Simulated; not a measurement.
# Mo(110) / 4.5 Å / 2 layers Ta(110) / 4.5 Å / Mo(110) under bias

Does scattering inside the middle film matter for Mo(110) / 4.5 Å / 2 layers Ta(110) / 4.5 Å / Mo(110)?

Main program and level: unnamed code; plane-wave DFT, PBE, PAW files; density and current solved under bias between two reservoirs (Landauer), atoms on ideal sites.

**1. Starting point**

The cell holds 24 atoms: 22 Mo and 2 Ta. Its edges and angles: a = 2.725 Å, b = 2.725 Å, c = 70.077 Å, α = 90.0°, β = 90.0°, γ = 109.5°. It derives from Mo and Ta. Regions: left lead, 11 atoms (11 Mo); right lead, 11 atoms (11 Mo); film, 2 atoms (2 Ta). Vacuum lies along c.

**2. With a voltage probe of 50 meV**

The density is solved on a 8×8 mesh with one point along the slab's normal, since vacuum closes the cell; the transmission takes a finer 14×14 mesh, because tunnelling weighs small parts of the zone. The current is taken at 300 K, and the energy step of 0.036 eV resolves that Fermi function; the density is filled with the wider smearing of 0.1 eV, which the coarser mesh needs. The outer part of each lead acts as a reservoir. The middle film gets a voltage probe: a level width of 0.05 eV and a Fermi level of its own, at which no net current enters it.

Input file input.yaml:

```yaml
crystal:
  lattice:
    - [1.5735, -2.2252650404, 0.0]
    - [1.5735, 2.2252650404, 0.0]
    - [0.0, 0.0, 70.077139145]
  atoms:
    - { symbol: Mo, position: [0.0, 0.0, 0.0998899225] }
    - { symbol: Mo, position: [0.5, 0.5, 0.13164443] }
    - { symbol: Mo, position: [0.0, 0.0, 0.1633989375] }
    - { symbol: Mo, position: [0.5, 0.5, 0.195153445] }
    - { symbol: Mo, position: [0.0, 0.0, 0.2269079525] }
    - { symbol: Mo, position: [0.5, 0.5, 0.25866246] }
    - { symbol: Mo, position: [0.0, 0.0, 0.2904169675] }
    - { symbol: Mo, position: [0.5, 0.5, 0.322171475] }
    - { symbol: Mo, position: [0.0, 0.0, 0.3539259825] }
    - { symbol: Mo, position: [0.5, 0.5, 0.38568049] }
    - { symbol: Mo, position: [0.0, 0.0, 0.4174349975] }
    - { symbol: Ta, position: [0.5, 0.5, 0.4816499477] }
    - { symbol: Ta, position: [0.0, 0.0, 0.5183500523] }
    - { symbol: Mo, position: [0.0, 0.0, 0.5825650025] }
    - { symbol: Mo, position: [0.5, 0.5, 0.61431951] }
    - { symbol: Mo, position: [0.0, 0.0, 0.6460740175] }
    - { symbol: Mo, position: [0.5, 0.5, 0.677828525] }
    - { symbol: Mo, position: [0.0, 0.0, 0.7095830325] }
    - { symbol: Mo, position: [0.5, 0.5, 0.74133754] }
    - { symbol: Mo, position: [0.0, 0.0, 0.7730920475] }
    - { symbol: Mo, position: [0.5, 0.5, 0.804846555] }
    - { symbol: Mo, position: [0.0, 0.0, 0.8366010625] }
    - { symbol: Mo, position: [0.5, 0.5, 0.86835557] }
    - { symbol: Mo, position: [0.0, 0.0, 0.9001100775] }
kpoints:
  mp_grid: { grid: [8, 8, 1] }
hamiltonian:
  xc: pbe
scf:
  occupations: { method: fermi_dirac, width: 0.1 }
  max_iter: 80
output:
  current_voltage:
    leads: [[4, 6], [17, 19]]
    bias: [0.5]
    kmesh: [14, 14]
    de: 0.036
    electrode_ends: [10, 13]
    voltage_probe: { sites: [11, 12], broadening: 0.05 }
  write_potential: true
  write_density: true
  volumetric_format: npy
```

Command:

```
$ dft run input.yaml --threads 4 --pin off --max-ram 15360MiB --backend cpu --events-out ev --progress --plain --runs-dir out
```

Numbers of over 12 decimals in the logs are rounded to 6 here.

Output:

```text
Engine: dft, aarch64-unknown-linux-gnu
Pseudopotentials: kind: paw
Pseudopotential: Mo, paw, valence charge 14, recommended cutoff 420 eV (normal), Mo.paw
Pseudopotential: Ta, paw, valence charge 13, recommended cutoff 420 eV (normal), Ta.paw
Functional definition: PBE
  parameter kappa = 0.804
  parameter beta = 0.066725
  exchange = pbe_x(kappa = kappa, mu = beta*pi^2/3)
  correlation = pbe_c(beta = beta)
Crystal: 24 atoms, lattice volume = 490.744 Å³
Basis set: ecut = 420 eV, 9749 PW (Γ)
Bands: 201, of which v1, the nominal top of the filled ones, is band 167 counted from 1 (166 counted from 0)
Symmetry: 4 space group operations
Space group: Cmm2 (ITA 35), of the structure as read, at distance tolerance 7.9e-5 Å
k-points: 21 of 64
Non-local potential: Mo, projectors of the file, l = 0: 3, l = 1: 2, l = 2: 2, l = 3: 1
Non-local potential: Ta, projectors of the file, l = 0: 3, l = 1: 2, l = 2: 2, l = 3: 1
PAW form: soft (Blöchl's): semilocal exchange-correlation on the pseudo side does not see the compensation charge
PAW one-centre angular grid: Mo, 590 points (default); XC on 64 Gauss nodes
PAW one-centre angular grid: Ta, 590 points (default); XC on 64 Gauss nodes
Initial density: superposition of atomic densities (neutral atoms: chi_scale 0, normalization atom), corrected by the library's trained network
Initial wavefunctions: pseudopotential atomic-orbital guess
Functional: x = pbe(κ = 0.804, μ = 0.219515), c = pbe(β = 0.066725)
SCF iter   1: F=—  HF=-128890.402667 eV  |F-HF|=—  |Δ(HF+E_count)|=         —  Δρ=6.68e-3  dr2=4.23e1  ethr=1.77e-3  ⟨swp⟩=7.4  Hψ=18384  notcnv=0  defer=2
preconditioner: auto → LDOS  [metal: Δε(μ)=0.003 eV  Ē_g=4.108 eV  σ=0.100 eV  W_gap=0.01  n_scr=124 (ndim 8)  ℏωp=20.0 eV  f_vac=0.176  D(μ)=18.54/eV (n_scr^D=142)  β→1.0]
SCF iter   2: F=—  HF=-128890.306053 eV  |F-HF|=—  |Δ(HF+E_count)|=   9.66e-2  Δρ=2.22e-3  dr2=7.22e-1  ethr=1.77e-3  ⟨swp⟩=1.8  Hψ=5082  notcnv=0
SCF iter   3: F=—  HF=-128890.293257 eV  |F-HF|=—  |Δ(HF+E_count)|=   1.28e-2  Δρ=7.33e-4  dr2=2.84e-2  ethr=2.16e-4  ⟨swp⟩=2.0  Hψ=5421  notcnv=0
SCF iter   4: F=—  HF=-128890.291428 eV  |F-HF|=—  |Δ(HF+E_count)|=   1.83e-3  Δρ=1.54e-4  dr2=5.87e-4  ethr=8.50e-6  ⟨swp⟩=2.9  Hψ=6405  notcnv=0
SCF iter   5: F=—  HF=-128890.291455 eV  |F-HF|=—  |Δ(HF+E_count)|=   2.76e-5  Δρ=5.87e-5  dr2=5.38e-5  ethr=1.76e-7  ⟨swp⟩=3.0  Hψ=6451  notcnv=0
SCF iter   6: F=—  HF=-128890.291924 eV  |F-HF|=—  |Δ(HF+E_count)|=   4.69e-4  Δρ=2.10e-5  dr2=1.36e-5  ethr=1.61e-8  ⟨swp⟩=2.5  Hψ=6332  notcnv=0
SCF iter   7: F=—  HF=-128890.291924 eV  |F-HF|=—  |Δ(HF+E_count)|=   1.19e-7  Δρ=8.84e-6  dr2=1.95e-6  ethr=4.08e-9  ⟨swp⟩=2.5  Hψ=6299  notcnv=0
SCF iter   8: F=—  HF=-128890.291924 eV  |F-HF|=—  |Δ(HF+E_count)|=   9.35e-8  Δρ=2.43e-6  dr2=1.12e-7  ethr=5.83e-10  ⟨swp⟩=3.2  Hψ=7623  notcnv=0
SCF iter   9: F=-128890.291924 eV  HF=-128890.291924 eV  |F-HF|=5.33e-9  |Δ(HF+E_count)|=   3.96e-9  Δρ=9.47e-7  dr2=1.44e-8  ethr=2.99e-11  ⟨swp⟩=7.5  Hψ=11688  notcnv=0
SCF 1 converged in 9 iterations: F = -128890.291924 eV  dr2 = 1.44e-8
  greatest PAW one-centre occupation: 0.999 electrons in one spin orbital (limit 2), on the Ta atom at site 12 (counted from 0), in its partial waves of l = 0
bias +0 V, iteration  1: dr2 1.76e-2 eV, mean Fermi level 15.2013 eV
bias +0 V, iteration  2: dr2 1.01e-3 eV, mean Fermi level 15.2021 eV
bias +0 V, iteration  3: dr2 1.49e-4 eV, mean Fermi level 15.2028 eV
bias +0 V, iteration  4: dr2 5.44e-6 eV, mean Fermi level 15.2030 eV
bias +0 V, iteration  5: dr2 8.12e-7 eV, mean Fermi level 15.2031 eV
bias +0 V, iteration  6: dr2 5.34e-8 eV, mean Fermi level 15.2031 eV
transmission: 291 of 2907 steps passed
transmission: 582 of 2907 steps passed
[...]
transmission: 2907 of 2907 steps passed
bias +0.5 V, iteration  1: dr2 3.14e2 eV, mean Fermi level 15.1807 eV
bias +0.5 V, iteration  2: dr2 5.15e1 eV, mean Fermi level 15.2000 eV
bias +0.5 V, iteration  3: dr2 5.80e-1 eV, mean Fermi level 15.2049 eV
bias +0.5 V, iteration  4: dr2 5.44e-2 eV, mean Fermi level 15.2055 eV
bias +0.5 V, iteration  5: dr2 1.20e-3 eV, mean Fermi level 15.2050 eV
bias +0.5 V, iteration  6: dr2 2.98e-4 eV, mean Fermi level 15.2050 eV
bias +0.5 V, iteration  7: dr2 2.98e-5 eV, mean Fermi level 15.2049 eV
bias +0.5 V, iteration  8: dr2 3.87e-6 eV, mean Fermi level 15.2049 eV
bias +0.5 V, iteration  9: dr2 2.82e-7 eV, mean Fermi level 15.2049 eV
bias +0.5 V, iteration 10: dr2 7.06e-8 eV, mean Fermi level 15.2049 eV
transmission: 291 of 2907 steps passed
transmission: 582 of 2907 steps passed
[...]
transmission: 2907 of 2907 steps passed
bias +0.5 V, iteration  1: dr2 9.35e-1 eV, mean Fermi level 15.2127 eV
bias +0.5 V, iteration  2: dr2 2.89e-2 eV, mean Fermi level 15.2131 eV
bias +0.5 V, iteration  3: dr2 3.81e-3 eV, mean Fermi level 15.2128 eV
bias +0.5 V, iteration  4: dr2 7.20e-5 eV, mean Fermi level 15.2128 eV
bias +0.5 V, iteration  5: dr2 2.54e-6 eV, mean Fermi level 15.2128 eV
bias +0.5 V, iteration  6: dr2 7.52e-7 eV, mean Fermi level 15.2128 eV
bias +0.5 V, iteration  7: dr2 8.42e-8 eV, mean Fermi level 15.2128 eV
transmission: 291 of 2907 steps passed
transmission: 582 of 2907 steps passed
[...]
transmission: 2907 of 2907 steps passed
bias +0.5 V, iteration  1: dr2 3.12e-1 eV, mean Fermi level 15.2083 eV
bias +0.5 V, iteration  2: dr2 2.01e-2 eV, mean Fermi level 15.2082 eV
bias +0.5 V, iteration  3: dr2 2.38e-3 eV, mean Fermi level 15.2085 eV
bias +0.5 V, iteration  4: dr2 1.55e-5 eV, mean Fermi level 15.2085 eV
bias +0.5 V, iteration  5: dr2 5.59e-7 eV, mean Fermi level 15.2084 eV
bias +0.5 V, iteration  6: dr2 1.04e-7 eV, mean Fermi level 15.2084 eV
bias +0.5 V, iteration  7: dr2 1.09e-8 eV, mean Fermi level 15.2084 eV
transmission: 291 of 2907 steps passed
transmission: 582 of 2907 steps passed
[...]
transmission: 2907 of 2907 steps passed
WARN: The output density's exchange-correlation potential varies sharply where the density is thin. Do not read a vacuum level from v_tot or v_xc, or from such a field of the output density. On a cell that repeats whose density bears no net charge and no dipole along the vacuum's axis use v_es (v_loc + v_h of the components); under efield.dipole_correction with no amplitude use v_es + v_field, which holds any externa [...]
SCF converged after 9 iterations
Free energy (F): -128890.291924 eV
Harris-Foulkes:  -128890.291924 eV  (|F-HF|=5.33e-9)
Internal energy: -128889.673242 eV  (E = F + TS)
E sigma→0 (E₀):  -128889.982583 eV
Entropy (-TS):   -0.618682 eV (-25.778 meV/atom)
Fermi energy:    15.201765 eV
--- Per-component energies (eV) ---
  E_band       = -3306.355654
  E_kinetic    = 10420.663013
  E_local      = -362861.424223  (includes V_loc(G=0)·N_el)
  E_nonlocal   = 3173.267120
  E_hartree    = 177394.898915
  E_xc         = -4466.225975
  E_vxc        = -5436.222934  (∫ρ·V_xc dr)
  E_paw        = -87220.886018  (= ΣΔE_a)
  E_vpaw       = -3392.457402  (= ΣTr[D̂ρ^β])
  E_aug_tail   = 0.001214  (compensation charges beyond the density's cutoff)
  E_ewald      = 134670.032713
  E_smearing   = -0.618682  (= −TS)
  E_closure    = -0.000000  (closes the sum)
  Σ components = -128890.291924   (vs F -128890.291924, Δ=0.00e0)
--- Band table (eV; the first three rows and the last of 21) ---
  k-point 0: bands = [... 163 lower, 14.3800, 14.4133, 14.5426, 14.5434, 14.7471, 14.8679, 15.0614, 15.0623, ... 30 higher]
  k-point 1: bands = [... 163 lower, 14.3174, 14.4884, 14.5334, 14.6464, 14.6544, 14.6860, 14.8799, 14.9219, ... 30 higher]
  k-point 2: bands = [... 163 lower, 13.9323, 13.9323, 14.2165, 14.4926, 14.5634, 15.6208, 15.6766, 15.6767, ... 30 higher]
  k-point 20: bands = [... 163 lower, 16.0033, 16.0041, 16.2109, 16.2170, 16.4526, 16.4535, 16.4742, 16.4748, ... 30 higher]
--- Current–voltage curve ---
  leads      : [4, 6] from 7.00 to 29.25 and [17, 19] from 40.82 to 63.08 Å, reservoirs outside 21.16 and 48.92
  electrodes : end at 29.25 and 40.82 Å
  density    : 382 bands, filled at a thermal energy of 1.000e-1 eV; current at 300 K
  bias (V)   current (A)   every other point   every other energy   edges, levels   drop (V)   electrons moved   misfit (meV)   iterations
        +0      0.0000e0            0.0000e0             0.0000e0        0.0000e0     +0.000            0.00e0           63.7   6
      +0.5     3.6297e-6           4.6023e-6            3.6246e-6       9.5586e-8     +0.436           1.31e-3           86.0   24
  At 0 V the conductance is 6.5557e-6 S, 9.3614e13 S/m².
```

Elapsed: 27 min, on 4 threads of Arm Neoverse V1, shared host; peak memory 6 GiB.

Reading the cycles: dr2 is the Hartree energy of the density residual (eV), the measure of convergence; HF is the Harris–Foulkes estimate of the energy, which meets the free energy F at convergence.

Numbers from this step:

```yaml
free_energy: -128890.2919 eV
energy_at_zero_smearing: -128889.9826 eV
fermi_energy: 15.20 eV
conductance_at_0_v: 9.36e13 S/m²
conductance_at_0_v_per_cell: 0.08461 G₀
current_at_0p5_v: 3.63e-6 A
voltage_drop_at_0p5_v: 0.4356 V
cell_area: 7.003 Å²
i_v_at_the_lowest_positive_bias_per_cell: 0.09369 G₀
```

Cell area 7.003 Å². Current through one cell, I against bias:

```csv
bias (V),"current through one cell, I (μA)"
0.000,0
0.500,3.63
```

Curves for up to five of the biases; the window between the two Fermi levels is ±V/2. The transmission per spin, zone mean by energy, zero at the mean Fermi level; read off at these points:

```csv
energy (eV),0 V,0.5 V
-0.540,-,0.0535
-0.504,-,0.0492
-0.468,-,0.0484
-0.432,-,0.0476
-0.396,-,0.0456
-0.360,-,0.0450
-0.324,-,0.0494
-0.288,0.0700,0.0670
-0.252,0.0747,0.0624
-0.216,0.0822,0.0605
-0.180,0.0673,0.0548
-0.144,0.0595,0.0526
-0.108,0.0545,0.0516
-0.072,0.0524,0.0533
-0.036,0.0525,0.0500
0.000,0.0551,0.0497
0.036,0.0596,0.0516
0.072,0.0776,0.0572
0.108,0.0886,0.0696
0.144,0.111,0.0694
0.180,0.124,0.0714
0.216,0.143,0.0759
0.252,0.152,0.0827
0.288,0.154,0.106
0.324,-,0.123
0.360,-,0.130
0.396,-,0.125
0.432,-,0.146
0.468,-,0.148
0.504,-,0.149
0.540,-,0.149
```

The open channels of the leads at 0 V, zone mean by energy, zero at the Fermi level:

```csv
energy (eV),channels left,channels right
-0.288,1.10,1.10
-0.252,1.06,1.06
-0.216,1.06,1.06
-0.180,1.06,1.06
-0.144,1.06,1.06
-0.108,1,1
-0.072,1,1
-0.036,1,1
0.000,1.02,1.02
0.036,1.03,1.03
0.072,1.03,1.03
0.108,1.09,1.09
0.144,1.17,1.17
0.180,1.23,1.23
0.216,1.26,1.30
0.252,1.32,1.32
0.288,1.30,1.30
```

Table of Hartree potential energy less that at 0 V, planar mean, 0.5 V by z:

z (Å), Hartree potential energy less that at 0 V, planar mean, 0.5 V (eV) and a bar from the least value:
```
        2      0.104 #####################
        4      0.203 ###########################
        6      0.259 ##############################
        8      0.255 ##############################
       10      0.255 ##############################
       12      0.253 ##############################
       14      0.250 ##############################
       16      0.244 #############################
       18      0.238 #############################
       20      0.228 ############################
       22      0.221 ############################
       24      0.209 ###########################
       26      0.197 ##########################
       28      0.188 ##########################
       30      0.170 #########################
       32      0.012 ###############
       34     -0.023 #############
       36     -0.050 ############
       38     -0.094 #########
       40     -0.149 ######
       42     -0.176 ####
       44     -0.190 ###
       46     -0.200 ###
       48     -0.215 ##
       50     -0.218 ##
       52     -0.225 #
       54     -0.234 #
       56     -0.240 
       58     -0.243 
       60     -0.244 
       62     -0.245 
       64     -0.248 
       66     -0.199 ###
       68     -0.101 #########
       70     -0.001 ###############
```

The biased cycles converged, and the potential of a lead differs from one period to the next by at most 86 meV, more than the few hundredths of an eV wanted.

By hand: at 0.5 V the transmission averages 0.0591 per spin between −V/2 and V/2, so I ≈ G0 T V = 7.748×10⁻⁵ S × 0.0591 × 0.5 V = 2.3e-6 A, against 3.6e-6 A from the program's sum. The listed transmission is the coherent part alone; the rest of the current passes by way of the voltage probe.

(Part 1 of 2 ends here.)

[Logs are printed without paths, hosts, clocks, repeated set-up lines and the standing remarks that a program may print on its own settings, such as how far it seeks lower states.]

[Hosts, paths, dates, database ids (printed as entryN), source tags and the programs' standing remarks are cut or masked in the printed files.]
